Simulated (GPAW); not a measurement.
**S K-edge XANES of MoS2 (R3m)**

How does the S K edge of MoS2 (R3m) move when the bonds are compressed or stretched?

Main program and level: GPAW 26.7.0; X-ray absorption from dipole matrix elements to empty bands, plane-wave PAW PBE.

### 1. Set-up

The structure is trigonal, space group R3m (No. 160). The conventional cell has a = 3.160 Å, b = 3.160 Å, c = 18.450 Å, α = 90.00°, β = 90.00°, γ = 120.00°. Nearest to Mo lie 6 S at 2.39 Å. Nearest to S lie 3 Mo at 2.39 Å. Nearest to S lie 3 Mo at 2.39 Å. Farther neighbours and most contacts between anions are not listed.

As a file:

```cif
data_structure
_symmetry_space_group_name_H-M 'P 1'
_symmetry_Int_Tables_number 1
_cell_length_a 6.4149
_cell_length_b 6.4149
_cell_length_c 6.4149
_cell_angle_alpha 28.517
_cell_angle_beta 28.517
_cell_angle_gamma 28.517
_cell_volume 53.18
loop_
_atom_site_label
_atom_site_type_symbol
_atom_site_fract_x
_atom_site_fract_y
_atom_site_fract_z
_atom_site_occupancy
Mo1 Mo 0.00000 0.00000 0.00000 1
S2 S 0.41700 0.41700 0.41700 1
S3 S 0.25000 0.25000 0.25000 1
```

### 2. The field without a hole

A plain self-consistent run shows whether there is a gap, which decides the set-up of the core-hole run.

scf.py reads:

```python
import numpy as np
from ase import Atoms
from ase.parallel import parprint, paropen
from gpaw import GPAW, PW, FermiDirac, Mixer, MixerDif, setup_paths
from gpaw.test import gen
setup_paths.insert(0, '.')
gen('S', name='nch1s', xcname='PBE', corehole=(1, 0, 0), write_xml=True)
from gpaw.mpi import world
world.barrier()

atoms = Atoms('MoS2',
    cell=[[1.58, 0.91221343, 6.15],
     [-1.58, 0.91221343, 6.15],
     [0, -1.82442685, 6.15]],
    scaled_positions=[[0, 0, 0],
     [0.417, 0.417, 0.417],
     [0.25, 0.25, 0.25]],
    pbc=True)
atoms.calc = calc = GPAW(legacy_gpaw=True, mode=PW(430, force_complex_dtype=True), xc='PBE', setups={1: 'nch1s'},
    kpts={'size': (9, 9, 9), 'gamma': True}, occupations=FermiDirac(0.05),
    charge=0, mixer=Mixer(0.1, 5, 50), maxiter=150,
    convergence={'density': 0.0001, 'eigenstates': 1e-6}, txt='scf.txt')
energy = atoms.get_potential_energy() + calc.get_reference_energy()
ef = calc.get_fermi_level()
out = dict(energy=energy, fermi=ef, forces=atoms.get_forces().tolist())
parprint(f'all-electron energy {energy:.4f} eV, Fermi level {ef:.4f} eV')
ev = np.array([[calc.get_eigenvalues(k, s) for k in range(len(calc.get_ibz_k_points()))] for s in range(calc.get_number_of_spins())])
out['homo'], out['lumo'], out['counts'] = ev[ev < ef].max(), ev[ev > ef].min(), sorted(set((ev < ef).sum((0, 2)).tolist()))
out['filled'] = (ev[:, 0] < ef).sum(1).tolist()
import json
with paropen('out.json', 'w') as f:
    json.dump(out, f)
```

The run is started by

```bash
$ OMP_NUM_THREADS=1 mpirun -n 4 gpaw python scf.py
```

Numbers of over 12 decimals in the logs are rounded to 6 here.

The log of the run:

```text
Input parameters:
  convergence: {density: 0.0001,
                eigenstates: 1e-06}
  kpts: {gamma: True,
         size: (9, 9, 9)}
  maxiter: 150
  mixer: {backend: pulay,
          beta: 0.1,
          method: separate,
          nmaxold: 5,
          weight: 50}
  mode: {ecut: 430.0,
         force_complex_dtype: True,
         name: pw}
  occupations: {fixmagmom: False,
                name: fermi-dirac,
                width: 0.05}
  setups: {1: nch1s}
  xc: PBE

Initialize ...

[... PAW data sets ...]

Reference energy: -131849.312728  # eV

Spin-paired calculation

[... convergence settings ...]
Symmetries present (total): 2
  [... symmetry matrices ...]

729 k-points: 9 x 9 x 9 Monkhorst-Pack grid
205 k-points in the irreducible part of the Brillouin zone
       k-points in crystal coordinates                weights
   0:     0.00000000    0.00000000    0.00000000          1/729
   1:     0.00000000    0.00000000    0.11111111          2/729
   2:     0.00000000    0.00000000    0.22222222          2/729
   3:     0.00000000    0.00000000    0.33333333          2/729
   4:     0.00000000    0.00000000    0.44444444          2/729
   5:     0.11111111   -0.11111111    0.00000000          2/729
   6:     0.11111111   -0.11111111    0.11111111          4/729
   7:     0.11111111   -0.11111111    0.22222222          4/729
   8:     0.11111111   -0.11111111    0.33333333          4/729
   9:     0.11111111   -0.11111111    0.44444444          4/729
          ...
 204:     0.44444444    0.44444444    0.44444444          2/729

Wave functions: Plane wave expansion
  Cutoff energy: 430.000 eV
  Number of coefficients (min, max): 1065, 1095
  Pulay-stress correction: 0.000000 eV/Ang^3 (de/decut=0.000000)
  Using FFTW library
  Wavefunction extrapolation:
    Improved wavefunction reuse through dual PAW basis

Occupation numbers: Fermi-Dirac:
  width: 0.0500  # eV

Eigensolver
   Davidson(niter=2)

Densities:
  Coarse grid: 32*32*32 grid
  Fine grid: 64*64*64 grid
  Total Charge: 0.000000

Density mixing:
  Method: separate
  Backend: pulay
  Linear mixing parameter: 0.1
  old densities: 5
  Width of damping distribution: 1.1
  Damping of long wavelength oscillations: 50

[... Hamiltonian set-up ...]
Number of atoms: 3
Number of atomic orbitals: 21
Number of bands in calculation: 20
Number of valence electrons: 26
Bands to converge: occupied

... initialized

Initializing position-dependent things.

Density initialized from atomic densities
Creating initial wave functions:
  20 bands from LCAO basis set

       S

       S

       Mo

Atomic positions and initial magnetic moments

Positions:
   0 Mo     0.000000    0.000000    0.000000    ( 0.0000,  0.0000,  0.0000)
   1 S      0.000000    0.000000    7.693650    ( 0.0000,  0.0000,  0.0000)
   2 S      0.000000    0.000000    4.612500    ( 0.0000,  0.0000,  0.0000)

Unit cell:
           periodic     x           y           z      points  spacing
  1. axis:    yes    1.580000    0.912213    6.150000    32     0.0846
  2. axis:    yes   -1.580000    0.912213    6.150000    32     0.0846
  3. axis:    yes    0.000000   -1.824427    6.150000    32     0.0846

  Lengths:   6.414907   6.414907   6.414907
  Angles:   28.517500  28.517500  28.517500

Effective grid spacing dv^(1/3) = 0.1175

iter:   1   -23.530393
iter:   2   -22.714511   -0.84  -1.12
iter:   3   -22.191505   -1.27  -1.24
iter:   4   -22.092491   -2.00  -1.38
iter:   5   -22.113527   -1.43  -1.53
iter:   6   -22.031415   -2.35  -1.79
iter:   7   -22.029010   -3.14  -2.48
iter:   8   -22.029930c  -3.82  -2.82
iter:   9   -22.028820c  -3.84  -2.75
iter:  10   -22.028799c  -5.59  -3.49
iter:  11   -22.028799c  -6.53c -3.58
iter:  12   -22.028803c  -6.18c -3.67
iter:  13   -22.028806c  -5.83  -3.89
iter:  14   -22.028808c  -5.65  -3.86
iter:  15   -22.028801c  -6.38c -3.86
iter:  16   -22.028801c  -7.15c -4.42c

Converged after 16 iterations.

Dipole moment: (0.000000, -0.000000, -17.073139) |e|*Ang

Energy contributions relative to reference atoms: (reference = -131849.312728)

Kinetic:         +3.328215
Potential:       -8.601212
External:        +0.000000
XC:             -16.559752
Entropy (-ST):   -0.000002
Local:           -0.196051
SIC:             +0.000000
--------------------------
Free energy:    -22.028802
Extrapolated:   -22.028801

Showing only first 2 kpts
 Kpt  Band  Eigenvalues  Occupancy
  0    11      7.07992    2.00000
  0    12      7.17473    2.00000
  0    13     10.35812    0.00000
  0    14     10.35812    0.00000

  1    11      7.07918    2.00000
  1    12      7.33741    2.00000
  1    13     10.20274    0.00000
  1    14     10.30094    0.00000

Fermi level: 8.73500

Gap: 0.923 eV
Transition (v -> c):
  (s=0, k=204, n=12, [0.44, 0.44, 0.44]) -> (s=0, k=147, n=13, [0.44, -0.22, 0.11])
Direct/indirect transitions are different
Direct gap: 1.692 eV
Transition at: (s=0, k=33, n=12, [0.22, -0.11, -0.44])

Forces in eV/Ang:
  0 Mo    0.00000   -0.00000    0.08728
  1 S     0.00000    0.00000    0.43399
  2 S     0.00000    0.00000   -0.52084
Scalar-relativistic atomic PBE calculation for S (Sulfur, Z=16)
Core hole in 1s state (1s occupation: 2.0)
450 radial gridpoints.
|------------------------------------------------|
|------------------------------------------------|
[... the atom generator's iteration count ...]

Energy contributions:
-------------------------
Kinetic:     +400.475044
XC:           -25.464799
Potential:   -774.020431
-------------------------
Total:       -399.010186

state      eigenvalue         ekin         rmax
-----------------------------------------------
1s^2.0 :   -88.400017   122.217219        0.063
2s^2.0 :    -7.779192    18.562705        0.388
2p^6.0 :    -5.751522    17.633089        0.326
3s^2.0 :    -0.634076     2.729428        1.412
3p^4.0 :    -0.257545     1.914451        1.605
-----------------------------------------------
(units: Bohr and Hartree)

Generating PAW setup
Kinetic energy of the core from tauc = 388.453022
Cutoffs:
rc(s)=1.840
rc(p)=1.850
rc(d)=1.700
rc(vbar)=1.720
rc(comp)=1.430
rc(nct)=1.850

Kinetic energy of the core states: 387.358382
Charge: 0.0
Core electrons: 10.0
Valence electrons: 6.0
Pseudo-core charge: 0.058697
Shape function alpha=4.890
Pseudo-electron charge 6.443685
state    eigenvalue         norm
--------------------------------
3s(2) :    -0.634076     1.192540
*s    :     0.365924
3p(4) :    -0.257545     0.999977
*p    :     0.742455
*d    :     0.000000
--------------------------------

Diagonalizing with gridspacing h=0.050

state   all-electron     PAW
-------------------------------
3s:      -0.634076    -0.634693
3p:      -0.257545    -0.257957
*d:                    0.042231
*f:                    0.074234
-------------------------------
all-electron energy -131871.3415 eV, Fermi level 8.7350 eV
```

Run time: 31 s. Hardware: 4 MPI ranks of INTEL XEON PLATINUM 8581C at 2.30GHz (Emerald Rapids), shared host; peak memory 0.26 GiB.

The mesh shows a gap of 0.92 eV, so the hole is first treated in a charged cell, without the excited electron.

### 3. Reference energy of the supercell

The photon energy needs a difference of total energies, so the cell and mesh of the coming hole run are first run without a hole.

scf.py: that of step 2 with these lines changed.

```diff
@@ -10,12 +10,18 @@
 
-atoms = Atoms('MoS2',
-    cell=[[1.58, 0.91221343, 6.15],
-     [-1.58, 0.91221343, 6.15],
-     [0, -1.82442685, 6.15]],
+atoms = Atoms('Mo3S6',
+    cell=[[0, 5.47328055, 0],
+     [4.74, 2.73664028, 0],
+     [-1.58, -0.91221343, -6.15]],
     scaled_positions=[[0, 0, 0],
-     [0.417, 0.417, 0.417],
-     [0.25, 0.25, 0.25]],
+     [0.33333333, 0.33333333, 0],
+     [0.66666667, 0.66666667, 0],
+     [0, 0.583, 0.749],
+     [0.33333333, 0.91633333, 0.749],
+     [0.66666667, 0.24966667, 0.749],
+     [0, 0.75, 0.25],
+     [0.33333333, 0.08333333, 0.25],
+     [0.66666667, 0.41666667, 0.25]],
     pbc=True)
-atoms.calc = calc = GPAW(legacy_gpaw=True, mode=PW(430, force_complex_dtype=True), xc='PBE', setups={1: 'nch1s'},
-    kpts={'size': (9, 9, 9), 'gamma': True}, occupations=FermiDirac(0.05),
+atoms.calc = calc = GPAW(legacy_gpaw=True, mode=PW(430, force_complex_dtype=True), xc='PBE', setups={3: 'nch1s'},
+    kpts={'size': (4, 4, 3), 'gamma': True}, occupations=FermiDirac(0.02),
     charge=0, mixer=Mixer(0.1, 5, 50), maxiter=150,
```

The log of the run:

```text
Input parameters:
  convergence: {density: 0.0001,
                eigenstates: 1e-06}
  kpts: {gamma: True,
         size: (4, 4, 3)}
  maxiter: 150
  mixer: {backend: pulay,
          beta: 0.1,
          method: separate,
          nmaxold: 5,
          weight: 50}
  mode: {ecut: 430.0,
         force_complex_dtype: True,
         name: pw}
  occupations: {fixmagmom: False,
                name: fermi-dirac,
[...]
3s(2) :    -0.634076     1.192540
*s    :     0.365924
3p(4) :    -0.257545     0.999977
*p    :     0.742455
*d    :     0.000000
--------------------------------

Diagonalizing with gridspacing h=0.050

state   all-electron     PAW
-------------------------------
3s:      -0.634076    -0.634693
3p:      -0.257545    -0.257957
*d:                    0.042231
*f:                    0.074234
-------------------------------
all-electron energy -395614.0198 eV, Fermi level 8.6409 eV
[key lines of the parts left out:]
Converged after 16 iterations.
Dipole moment: (-0.017553, -0.010135, 0.016301) |e|*Ang
Free energy:    -66.082225
Fermi level: 8.64087
```

Wall time 20 s (4 MPI ranks); peak memory 0.25 GiB; 77 s of CPU time.

Reference energy: -395614.020 eV with the cores included.

[end of part 1 of 4]

[Banner, clock and machine lines of the logs are left out without a mark of their own.]

[Logs are printed without paths, hosts, clocks, repeated set-up lines and the standing remarks that a program may print on its own settings, such as how far it seeks lower states.]

[Hosts, paths, dates, database ids (printed as entryN), source tags and the programs' standing remarks are cut or masked in the printed files.]

[Lists of maxima count a maximum above −3 eV only where it reaches 4 % of the highest in the window and stands out from its surroundings by 2 % of it (1.5 % where it reaches 55 %); shoulders and weaker maxima are passed over, and of the rest the first, up to two pre-edge ones and the few strongest are named.]
